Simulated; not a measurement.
# Decaying states in the gap of KLiMgF4, part 2 of 4

Wanted: the relaxed cell of KLiMgF4, its band edges and its decay constants. It is built by putting Li for part of the K in the K2MgF4 structure of space group I4/mmm, with the volume rescaled by atomic radii. The parent structure comes from the Materials Project.

PBE DFT, plane waves, PAW files (the session's first sound run).

So far. Step 2 (Relaxing the new crystal): The largest force component on a free atom ends at 0.0056 eV/Å.

The structure was built from a prototype and need not be the compound's stable phase.

**3. Band edges**

The energy window and the wavevectors of the next steps follow from the band edges, so these are searched first, off the mesh as well.

input.yaml reads:

```yaml
crystal:
  lattice:
    - [-1.9804428776, 1.9804428776, 6.2502874921]
    - [1.9804428776, -1.9804428776, 6.2502874921]
    - [1.9804428776, 1.9804428776, -6.2502874921]
  atoms:
    - { symbol: Li, position: [0.6736170368, 0.6736170368, 0.0] }
    - { symbol: K, position: [0.3521229386, 0.3521229386, 0.0] }
    - { symbol: Mg, position: [0.0020087541, 0.0020087541, 0.0] }
    - { symbol: F, position: [0.4970819931, -0.0029180069, 0.5] }
    - { symbol: F, position: [-0.0029180069, 0.4970819931, 0.5] }
    - { symbol: F, position: [0.8208355108, 0.8208355108, 0.0] }
    - { symbol: F, position: [0.1572517734, 0.1572517734, 0.0] }
kpoints:
  mp_grid: { grid: [10, 10, 10] }
  band_path: { path: [VBM, CBM], npoints: 30 }
scf:
  occupations: { method: fixed }
hamiltonian:
  xc: pbe
output:
  eigenvalues: true
  write_potential: true
  write_density: true
  volumetric_format: npy
```

Command:

```bash
$ dft run input.yaml --threads 2 --pin off --max-ram 4096MiB --backend cpu --events-out ev --progress --plain --runs-dir out
```

Numbers of over 12 decimals in the logs are rounded to 6 here.

What it wrote:

```text
[...]
Crystal: 7 atoms, lattice volume = 98.058 Å³
Basis set: ecut = 420 eV, 1937 PW (Γ), FFT grids on a1−a2, a2, a1+a3
Bands: 32, of which v1, the nominal top of the filled ones, is band 25 counted from 1 (24 counted from 0)
Symmetry: 8 space group operations
[...]
k-points: 102 of 1000 (time reversal used)
[...]
SCF iter   1: F=—  HF=-6909.730351 eV  |F-HF|=—  |Δ(HF+E_count)|=         —  Δρ=9.04e-4  dr2=7.24e-4  ethr=1.77e-3  ⟨swp⟩=4.9  Hψ=12755  notcnv=0  defer=408
[...]
SCF iter   6: F=-6909.730006 eV  HF=-6909.730006 eV  |F-HF|=6.59e-10  |Δ(HF+E_count)|=   1.88e-7  Δρ=1.16e-5  dr2=8.79e-8  ethr=2.00e-10  ⟨swp⟩=10.1  Hψ=15038  notcnv=0
SCF 1 converged in 6 iterations: F = -6909.730006 eV  dr2 = 8.79e-8
[...]
NSCF: frozen V_eff on 30 k-points
[...]
SCF converged after 6 iterations
Free energy (F): -6909.730006 eV
[...]
Internal energy: -6909.730006 eV  (E = F + TS)
E sigma→0 (E₀):  -6909.730006 eV
Fermi energy:    0.840020 eV
[...]
--- Band table (eV; the first three rows and the last of 102) ---
  k-point 0: bands = [... 21 lower, 0.3359, 0.5361, 0.6697, 0.6697, 6.9485, 10.4087, 11.0160, 11.5211, ... 3 higher]
  k-point 1: bands = [... 21 lower, 0.3665, 0.5111, 0.6191, 0.6643, 7.2424, 10.5559, 11.1436, 11.5749, ... 3 higher]
  k-point 2: bands = [... 21 lower, 0.3715, 0.4168, 0.6472, 0.6540, 7.9996, 10.8873, 11.2141, 11.6779, ... 3 higher]
  k-point 101: bands = [... 21 lower, 0.3761, 0.3761, 0.5782, 0.5782, 7.8811, 8.7500, 10.8327, 12.3264, ... 3 higher]
```

Run time: 13 s. Hardware: 2 threads of Intel Xeon 6975P-C (Granite Rapids), shared host; peak memory 0.55 GiB.

This step gave:

| Item | Value |
| --- | --- |
| free energy | -6909.7300 eV |
| Fermi energy | 0.8400 eV |
| gap on the k-mesh | 6.108 eV |
| gap on path | 6.108 eV, by band count; negative where bands overlap |
| direct gap on path | 6.279 eV |
| edge places on path | 0, 1.123 1/A along the path |

The electronic bands at the labelled points (eV, zero at the Fermi level (highest filled level under fixed occupations); v1 is the highest filled band, c1 the lowest empty one):

| point | v4 | v3 | v2 | v1 | c1 |
| --- | --- | --- | --- | --- | --- |
| VBM | -0.53 | -0.26 | -0.07 | 0.00 | 9.48 |
| halfway | -0.51 | -0.39 | -0.19 | -0.15 | 7.64 |
| CBM | -0.50 | -0.30 | -0.17 | -0.17 | 6.11 |

The searched edges give 6.11 eV, as on the mesh.

**4. Decaying states in the gap, plane (110), k-mesh 8×8×8**

This step: PBE DFT, plane waves, PAW files; complex bands by layer matching along the plane's normal.

The same crystal is laid in a cell whose first two vectors span the (110) plane (indices of the standard conventional cell, whose axes can be ordered otherwise than in the bulk input). At fixed energy and wavevector in the plane the solver finds all kz, real and complex. A few wavevectors are listed, (0, 0) and (-0.0417, -0.0208) in units of the plane's reciprocal vectors; the slowest state needn't be among them.

input.yaml reads:

```yaml
crystal:
  lattice:
    - [5.601538354, 0.0, 0.0]
    - [2.800769177, 6.250287492, 0.0]
    - [2.800769177, 0.0, 2.800769177]
  atoms:
    - { symbol: Li, position: [0.3263829632, 0.3472340736, 0.0] }
    - { symbol: K, position: [0.6478770614, 0.7042458772, 0.0] }
    - { symbol: Mg, position: [0.9979912459, 0.0040175082, 0.0] }
    - { symbol: F, position: [0.0029180069, 0.9941639862, 0.5] }
    - { symbol: F, position: [0.5029180069, 0.9941639862, 0.5] }
    - { symbol: F, position: [0.1791644892, 0.6416710216, 0.0] }
    - { symbol: F, position: [0.8427482266, 0.3145035468, 0.0] }
kpoints:
  mp_grid: { grid: [8, 8, 8] }
scf:
  occupations: { method: fixed }
hamiltonian:
  xc: pbe
output:
  eigenvalues: true
  transmission:
    leads: [[0, 0]]
    kpoints: [[0.0, 0.0], [-0.0417, -0.0208]]
    e_range: [-1.0, 7.11]
    de: 0.14
```

What it wrote:

```text
[...]
Crystal: 7 atoms, lattice volume = 98.058 Å³
Basis set: ecut = 420 eV, 1937 PW (Γ)
Bands: 32, of which v1, the nominal top of the filled ones, is band 25 counted from 1 (24 counted from 0)
Symmetry: 8 space group operations
[...]
k-points: 59 of 512 (time reversal used)
[...]
SCF iter   1: F=—  HF=-6909.730383 eV  |F-HF|=—  |Δ(HF+E_count)|=         —  Δρ=9.07e-4  dr2=7.27e-4  ethr=1.77e-3  ⟨swp⟩=4.8  Hψ=7374  notcnv=0  defer=244
[...]
SCF iter   7: F=-6909.729983 eV  HF=-6909.729983 eV  |F-HF|=1.49e-8  |Δ(HF+E_count)|=   2.42e-8  Δρ=4.44e-6  dr2=1.31e-8  ethr=2.00e-10  ⟨swp⟩=10.1  Hψ=7864  notcnv=0
SCF 1 converged in 7 iterations: F = -6909.729983 eV  dr2 = 1.31e-8
[...]
transmission: 4 of 8 steps passed
transmission: 8 of 8 steps passed
SCF converged after 7 iterations
Free energy (F): -6909.729983 eV
[...]
Internal energy: -6909.729983 eV  (E = F + TS)
E sigma→0 (E₀):  -6909.729983 eV
Fermi energy:    0.839968 eV
[...]
--- Band table (eV; the first three rows and the last of 59) ---
  k-point 0: bands = [... 21 lower, 0.3360, 0.5360, 0.6696, 0.6696, 6.9485, 10.4087, 11.0160, 11.5210, ... 3 higher]
  k-point 1: bands = [... 21 lower, 0.3794, 0.4847, 0.6152, 0.6616, 7.3970, 10.6312, 11.1964, 11.6001, ... 3 higher]
  k-point 2: bands = [... 21 lower, 0.3289, 0.4508, 0.6493, 0.6852, 8.4824, 11.0229, 11.0432, 11.7050, ... 3 higher]
  k-point 58: bands = [... 21 lower, 0.1560, 0.4039, 0.6219, 0.7306, 9.2896, 9.8286, 11.1147, 11.8752, ... 3 higher]
--- Transmission ---
  basis      : 313 plane waves across, 4 finite elements along
  points     : 2, as listed
  energies   : 58 from -1.000000 to 6.980000 eV about the Fermi level, 0.140000 eV apart; the leads are filled to 3.054241 eV, and channels, transmission and decay are at 3.060000 eV
  crystal 0  : Li1K1Mg1F4, at the sites [0, 0], period 2.8008 Å: whole cells are its period
    offset         : up to 0.0000 Å between an atom of the period and one for which it stands
    channels       : 0.000000e0 a spin
    conductance    : none, the energies end too early or step too widely for 300 K: set another output.transmission.e_range or a lower de, or, where they end at an eighth of basis.ecutwfc, a higher one
    slowest decay  : 0.5202 /Å at (0.0000, 0.0000)
```

Elapsed: 31 s, on 2 threads; peak memory 0.99 GiB.

This step gave:

```
level to which the leads are filled                       : 3.054 eV from the Fermi level
decay constant at the filling level, zone centre          : 0.5202 Å⁻¹
decay constant at the filling level, slowest listed point : 0.5202 Å⁻¹
```

K parallel (0, 0); values up to 1.5 1/Å, a degenerate pair printed once or twice; energies at which all values exceed this have no row. Im kz of the slowest decaying states against energy, zero at the highest filled level on the SCF mesh:

| energy (eV) | decay 1 (Å⁻¹) | decay 2 (Å⁻¹) | decay 3 (Å⁻¹) | decay 4 (Å⁻¹) |
| --- | --- | --- | --- | --- |
| -1.00 | 0.244 | 0.318 | 0.333 | 0.694 |
| -0.72 | 0.0688 | 0.228 | 0.290 | 0.436 |
| -0.30 | 0.160 | 0.293 | 0.434 | 0.435 |
| -0.02 | 0.167 | 0.238 | 0.404 | 0.646 |
| 0.26 | 0.339 | 0.374 | 0.453 | 0.489 |
| 0.54 | 0.394 | 0.464 | 0.543 | 0.547 |
| 0.96 | 0.449 | 0.546 | 0.595 | 0.617 |
| 1.24 | 0.474 | 0.585 | 0.621 | 0.646 |
| 1.52 | 0.493 | 0.617 | 0.641 | 0.667 |
| 1.94 | 0.512 | 0.654 | 0.664 | 0.692 |
| 2.22 | 0.520 | 0.674 | 0.677 | 0.704 |
| 2.50 | 0.523 | 0.687 | 0.691 | 0.714 |
| 2.78 | 0.523 | 0.695 | 0.705 | 0.721 |
| 3.20 | 0.517 | 0.705 | 0.722 | 0.729 |
| 3.48 | 0.509 | 0.710 | 0.731 | 0.733 |
| 3.76 | 0.497 | 0.714 | 0.735 | 0.738 |
| 4.04 | 0.481 | 0.716 | 0.735 | 0.744 |
| 4.46 | 0.448 | 0.718 | 0.733 | 0.750 |
| 4.74 | 0.420 | 0.718 | 0.731 | 0.752 |
| 5.02 | 0.384 | 0.716 | 0.727 | 0.753 |
| 5.44 | 0.313 | 0.712 | 0.718 | 0.751 |
| 5.72 | 0.244 | 0.707 | 0.711 | 0.749 |
| 6.00 | 0.132 | 0.702 | 0.702 | 0.745 |
| 6.28 | 0.692 | 0.694 | 0.739 | 0.884 |
| 6.70 | 0.674 | 0.680 | 0.726 | 0.844 |
| 6.98 | 0.659 | 0.668 | 0.715 | 0.816 |

K parallel (-0.0417, -0.0208); values up to 1.5 1/Å, a degenerate pair printed once or twice; energies at which all values exceed this have no row. The Im kz of the slowest decaying states by energy, zero at the highest filled level on the SCF mesh:

| energy (eV) | decay 1 (Å⁻¹) | decay 2 (Å⁻¹) | decay 3 (Å⁻¹) | decay 4 (Å⁻¹) |
| --- | --- | --- | --- | --- |
| -1.00 | 0.244 | 0.324 | 0.329 | 0.693 |
| -0.58 | 0.289 | 0.327 | 0.350 | 0.419 |
| -0.16 | 0.0897 | 0.274 | 0.340 | 0.463 |
| -0.02 | 0.174 | 0.242 | 0.404 | 0.647 |
| 0.26 | 0.341 | 0.375 | 0.453 | 0.489 |
| 0.54 | 0.396 | 0.464 | 0.543 | 0.547 |
| 0.96 | 0.450 | 0.547 | 0.596 | 0.617 |
| 1.38 | 0.485 | 0.602 | 0.631 | 0.657 |
| 1.80 | 0.508 | 0.642 | 0.657 | 0.684 |
| 2.22 | 0.521 | 0.674 | 0.677 | 0.704 |
| 2.64 | 0.525 | 0.692 | 0.698 | 0.718 |
| 2.92 | 0.524 | 0.699 | 0.711 | 0.724 |
| 3.34 | 0.515 | 0.708 | 0.726 | 0.731 |
| 3.76 | 0.498 | 0.714 | 0.734 | 0.738 |
| 4.18 | 0.473 | 0.717 | 0.735 | 0.746 |
| 4.60 | 0.437 | 0.718 | 0.732 | 0.751 |
| 5.02 | 0.387 | 0.716 | 0.726 | 0.752 |
| 5.44 | 0.316 | 0.712 | 0.718 | 0.751 |
| 5.72 | 0.248 | 0.708 | 0.710 | 0.748 |
| 6.14 | 0.697 | 0.699 | 0.741 | 0.900 |
| 6.56 | 0.679 | 0.686 | 0.731 | 0.860 |
| 6.98 | 0.658 | 0.669 | 0.715 | 0.818 |

At the listed wavevectors the last open channel is at -0.02 eV and the next at +6.14 eV on the grid. At +3.06 eV, the grid energy nearest the filling level (the middle of the gap on the SCF mesh), the slowest state at the listed wavevectors decays with κ = 0.520 Å⁻¹, its amplitude falling by e over 1.9 Å. Through 1 nm of this crystal that state's transmission falls by exp(−2 × 0.520 Å⁻¹ × 10 Å) = 3.0e-5.

**5. Decay over the two-dimensional zone**

The listed points could miss the slowest state, so one energy near mid-gap is solved on a mesh of 8×6.

input.yaml: that of step 4 with these lines changed.

```diff
@@ -21,6 +21,2 @@
   eigenvalues: true
-  transmission:
-    leads: [[0, 0]]
-    kpoints: [[0.0, 0.0], [-0.0417, -0.0208]]
-    e_range: [-1.0, 7.11]
-    de: 0.14
+  transmission: { leads: [[0, 0]], kmesh: [8, 6], e_range: [3.05, 3.06], de: 0.05 }
```

What it wrote:

```text
[...]
Crystal: 7 atoms, lattice volume = 98.058 Å³
Basis set: ecut = 420 eV, 1937 PW (Γ)
Bands: 32, of which v1, the nominal top of the filled ones, is band 25 counted from 1 (24 counted from 0)
Symmetry: 8 space group operations
[...]
k-points: 59 of 512 (time reversal used)
[...]
SCF iter   1: F=—  HF=-6909.730383 eV  |F-HF|=—  |Δ(HF+E_count)|=         —  Δρ=9.07e-4  dr2=7.27e-4  ethr=1.77e-3  ⟨swp⟩=4.8  Hψ=7374  notcnv=0  defer=244
[...]
SCF iter   7: F=-6909.729983 eV  HF=-6909.729983 eV  |F-HF|=1.49e-8  |Δ(HF+E_count)|=   2.42e-8  Δρ=4.44e-6  dr2=1.31e-8  ethr=2.00e-10  ⟨swp⟩=10.1  Hψ=7864  notcnv=0
SCF 1 converged in 7 iterations: F = -6909.729983 eV  dr2 = 1.31e-8
[...]
transmission: 16 of 104 steps passed
transmission: 32 of 104 steps passed
[...]
transmission: 104 of 104 steps passed
SCF converged after 7 iterations
Free energy (F): -6909.729983 eV
[...]
Internal energy: -6909.729983 eV  (E = F + TS)
E sigma→0 (E₀):  -6909.729983 eV
Fermi energy:    0.839968 eV
[...]
--- Band table (eV; the first three rows and the last of 59) ---
  k-point 0: bands = [... 21 lower, 0.3360, 0.5360, 0.6696, 0.6696, 6.9485, 10.4087, 11.0160, 11.5210, ... 3 higher]
  k-point 1: bands = [... 21 lower, 0.3794, 0.4847, 0.6152, 0.6616, 7.3970, 10.6312, 11.1964, 11.6001, ... 3 higher]
  k-point 2: bands = [... 21 lower, 0.3289, 0.4508, 0.6493, 0.6852, 8.4824, 11.0229, 11.0432, 11.7050, ... 3 higher]
  k-point 58: bands = [... 21 lower, 0.1560, 0.4039, 0.6219, 0.7306, 9.2896, 9.8286, 11.1147, 11.8752, ... 3 higher]
--- Transmission ---
  basis      : 313 plane waves across, 4 finite elements along
  points     : 26, standing for a mesh of 8 x 6
  energies   : 1 from 3.050000 to 3.050000 eV about the Fermi level; the leads are filled to 3.054241 eV, and channels, transmission and decay are at 3.050000 eV
[...]
channels       : 0.000000e0 a spin
    conductance    : none, crystal 0 has no channel at the energies, or these end too early or step too widely for 300 K: set another output.transmission.e_range or a lower de, or, where they end at an eighth of basis.ecutwfc, a higher one
    slowest decay  : 0.5203 /Å at (0.0000, 0.0000)
```

Wall time 27 s (2 threads); peak memory 0.87 GiB; 54 s of CPU time.

This step gave:

```
least decay constant on the mesh : 0.5203 Å⁻¹
```

Slowest decay constant (1/Å; 0 where a channel is open) over k1 and k2. At 3.0500 eV from the Fermi level.

Ten even steps from '0' (0.520) to '9' (0.662):
```
99864446
98631136
97310137
96311368
96444689
98766678
```
Columns: k1 (b1) from -0.5 to 0.375; rows upwards: k2 (b2) from -0.5 to 0.333.

The least value on the mesh is 0.520 Å⁻¹ at +3.05 eV. At that energy the listed points give about 0.520 Å⁻¹ by interpolation, so the mesh holds no clearly slower state.

**6. Complex bands, plane (001), k-mesh 6×6×6**

The same for the (001) plane, at (0, 0), (-0.4792, 0.4792) and (0.5, 0), to see how the decay depends on direction.

input.yaml reads:

```yaml
crystal:
  lattice:
    - [3.960885755, 0.0, 0.0]
    - [0.0, 3.960885755, 0.0]
    - [1.980442878, 1.980442878, 6.250287492]
  atoms:
    - { symbol: Li, position: [0.3263829632, 0.3263829632, 0.3472340736] }
    - { symbol: K, position: [0.6478770614, 0.6478770614, 0.7042458772] }
    - { symbol: Mg, position: [0.9979912459, 0.9979912459, 0.0040175082] }
    - { symbol: F, position: [0.0029180069, 0.5029180069, 0.9941639862] }
    - { symbol: F, position: [0.5029180069, 0.0029180069, 0.9941639862] }
    - { symbol: F, position: [0.1791644892, 0.1791644892, 0.6416710216] }
    - { symbol: F, position: [0.8427482266, 0.8427482266, 0.3145035468] }
kpoints:
  mp_grid: { grid: [6, 6, 6] }
scf:
  occupations: { method: fixed }
hamiltonian:
  xc: pbe
output:
  eigenvalues: true
  transmission:
    leads: [[0, 0]]
    kpoints: [[0.0, 0.0], [-0.4792, 0.4792], [0.5, 0.0]]
    e_range: [-1.0, 7.11]
    de: 0.14
```

What it wrote:

```text
[...]
Crystal: 7 atoms, lattice volume = 98.058 Å³
Basis set: ecut = 420 eV, 1937 PW (Γ)
Bands: 32, of which v1, the nominal top of the filled ones, is band 25 counted from 1 (24 counted from 0)
Symmetry: 8 space group operations
[...]
k-points: 30 of 216 (time reversal used)
[...]
SCF iter   1: F=—  HF=-6909.730316 eV  |F-HF|=—  |Δ(HF+E_count)|=         —  Δρ=9.00e-4  dr2=7.17e-4  ethr=1.77e-3  ⟨swp⟩=4.9  Hψ=3749  notcnv=0  defer=122
[...]
SCF iter   6: F=-6909.730056 eV  HF=-6909.730056 eV  |F-HF|=2.96e-9  |Δ(HF+E_count)|=   1.77e-7  Δρ=1.12e-5  dr2=8.26e-8  ethr=2.00e-10  ⟨swp⟩=10.2  Hψ=4443  notcnv=0
SCF 1 converged in 6 iterations: F = -6909.730056 eV  dr2 = 8.26e-8
[...]
transmission: 9 of 27 steps passed
transmission: 18 of 27 steps passed
transmission: 27 of 27 steps passed
SCF converged after 6 iterations
Free energy (F): -6909.730056 eV
[...]
Internal energy: -6909.730056 eV  (E = F + TS)
E sigma→0 (E₀):  -6909.730056 eV
Fermi energy:    0.840000 eV
[...]
--- Band table (eV; the first three rows and the last of 30) ---
  k-point 0: bands = [... 21 lower, 0.3359, 0.5361, 0.6697, 0.6697, 6.9484, 10.4088, 11.0160, 11.5210, ... 3 higher]
  k-point 1: bands = [... 21 lower, 0.3418, 0.4666, 0.6507, 0.6507, 7.1048, 9.9592, 10.9674, 11.8736, ... 3 higher]
  k-point 2: bands = [... 21 lower, 0.3607, 0.3607, 0.6060, 0.6060, 7.5193, 9.2240, 10.8760, 12.2436, ... 3 higher]
  k-point 29: bands = [... 21 lower, 0.2145, 0.6771, 0.7723, 0.7946, 10.4289, 10.5797, 10.6204, 11.4271, ... 3 higher]
--- Transmission ---
  basis      : 137 plane waves across, 9 finite elements along
  points     : 3, as listed
[...]
crystal 0  : F4K1Mg1Li1, at the sites [0, 0], period 6.2503 Å: whole cells are its period
[...]
channels       : 0.000000e0 a spin
[...]
slowest decay  : 0.5733 /Å at (0.0000, 0.0000)
```

Wall time 16 s (2 threads); peak memory 0.51 GiB; 22 s of CPU time.

This step gave:

* free energy: -6909.7301 eV
* decay constant at the filling level, zone centre: 0.5733 Å⁻¹
* decay constant at the filling level, slowest listed point: 0.5733 Å⁻¹

K parallel (0, 0); values up to 1.5 1/Å, a degenerate pair printed once or twice; energies at which all values exceed this have no row. Table of Im kz of the slowest decaying states by energy, zero at the highest filled level on the SCF mesh:

| energy (eV) | decay 1 (Å⁻¹) | decay 2 (Å⁻¹) | decay 3 (Å⁻¹) | decay 4 (Å⁻¹) |
| --- | --- | --- | --- | --- |
| -1.000 | 0.155 | 0.613 | 0.847 | 0.859 |
| -0.440 | 0.155 | 0.684 | 0.919 | 1.10 |
| -0.020 | 0.304 | 0.405 | 0.941 | 1.02 |
| 0.540 | 0.462 | 0.717 | 1.06 | 1.07 |
| 0.960 | 0.522 | 0.828 | 1.09 | 1.10 |
| 1.520 | 0.566 | 0.930 | 1.09 | 1.10 |
| 1.940 | 0.582 | 0.990 | 1.09 | 1.10 |
| 2.500 | 0.586 | 1.08 | 1.08 | 1.09 |
| 3.060 | 0.573 | 1.06 | 1.07 | 1.12 |
| 3.480 | 0.554 | 1.05 | 1.06 | 1.13 |
| 4.040 | 0.515 | 1.04 | 1.04 | 1.14 |
| 4.460 | 0.475 | 1.02 | 1.03 | 1.14 |
| 5.020 | 0.402 | 0.986 | 1.01 | 1.14 |
| 5.440 | 0.325 | 0.960 | 0.992 | 1.14 |
| 6.000 | 0.136 | 0.921 | 0.970 | 1.13 |
| 6.560 | 0.877 | 0.946 | 1.12 | - |

K parallel (-0.4792, 0.4792); values up to 1.5 1/Å, a degenerate pair printed once or twice; energies at which all values exceed this have no row. Im kz of the slowest decaying states against energy, zero at the highest filled level on the SCF mesh:

| energy (eV) | decay 1 (Å⁻¹) | decay 2 (Å⁻¹) | decay 3 (Å⁻¹) | decay 4 (Å⁻¹) |
| --- | --- | --- | --- | --- |
| -1.00 | 0.249 | 0.256 | 0.502 | 0.506 |
| -0.58 | 0.457 | - | - | - |
| -0.16 | 0.719 | - | - | - |
| -0.02 | 0.763 | - | - | - |
| 0.26 | 0.372 | 0.373 | 0.837 | - |
| 0.54 | 0.508 | 0.509 | 0.904 | - |
| 0.96 | 0.636 | 0.638 | 1.01 | 1.47 |
| 1.38 | 0.725 | 0.727 | 1.21 | 1.28 |
| 1.80 | 0.793 | 0.795 | 1.07 | 1.07 |
| 2.22 | 0.848 | 0.851 | 1.04 | 1.04 |
| 2.64 | 0.895 | 0.898 | 1.03 | 1.03 |
| 2.92 | 0.923 | 0.928 | 1.02 | 1.02 |
| 3.34 | 0.963 | 0.973 | 1.01 | 1.02 |
| 3.76 | 1.00 | 1.01 | 1.01 | 1.44 |
| 4.18 | 1.01 | 1.03 | 1.04 | 1.42 |
| 4.60 | 0.998 | 1.00 | 1.10 | 1.10 |
| 5.02 | 0.989 | 0.993 | 1.18 | 1.21 |
| 5.44 | 0.980 | 0.983 | 1.25 | 1.33 |
| 5.72 | 0.972 | 0.975 | 1.24 | 1.30 |
| 6.14 | 0.961 | 0.964 | 1.22 | 1.26 |
| 6.56 | 0.948 | 0.951 | 1.04 | 1.05 |
| 6.98 | 0.925 | 0.936 | 0.939 | 0.949 |

K parallel (0.5, 0); values up to 1.5 1/Å, a degenerate pair printed once or twice; energies at which all values exceed this have no row. Im kz of the slowest decaying states against energy, zero at the highest filled level on the SCF mesh:

| energy (eV) | decay 1 (Å⁻¹) | decay 2 (Å⁻¹) | decay 3 (Å⁻¹) | decay 4 (Å⁻¹) |
| --- | --- | --- | --- | --- |
| -1.000 | 0.196 | 0.396 | 0.708 | - |
| -0.440 | 0.102 | 0.557 | 0.756 | - |
| -0.020 | 0.450 | 0.671 | 0.940 | - |
| 0.540 | 0.785 | 0.858 | 0.988 | 1.48 |
| 0.960 | 0.912 | 0.929 | 0.958 | - |
| 1.520 | 0.971 | 0.992 | 1.03 | 1.47 |
| 1.940 | 0.988 | 1.02 | 1.14 | 1.39 |
| 2.500 | 1.01 | 1.06 | 1.15 | 1.40 |
| 3.060 | 1.02 | 1.08 | 1.09 | 1.47 |
| 3.480 | 1.03 | 1.08 | 1.09 | 1.48 |
| 4.040 | 1.03 | 1.07 | 1.10 | 1.49 |
| 4.460 | 1.04 | 1.07 | 1.10 | 1.50 |
| 5.020 | 1.06 | 1.11 | 1.49 | - |
| 5.440 | 1.07 | 1.11 | 1.46 | - |
| 6.000 | 1.00 | 1.10 | 1.19 | 1.35 |
| 6.560 | 0.857 | 1.09 | 1.19 | 1.35 |

At the listed wavevectors the last open channel is at -0.02 eV and the next at +6.14 eV on the grid. At +3.06 eV, the grid energy nearest the filling level (the middle of the gap on the SCF mesh), the slowest state at the listed wavevectors decays with κ = 0.573 Å⁻¹, its amplitude falling by e over 1.7 Å; the first such run, plane (110), gave 0.520 Å⁻¹.

[end of part 2 of 4]

[Logs are printed without paths, hosts, clocks, repeated set-up lines and the standing remarks that a program may print on its own settings, such as how far it seeks lower states.]

[Hosts, paths, dates, database ids (printed as entryN), source tags and the programs' standing remarks are cut or masked in the printed files.]
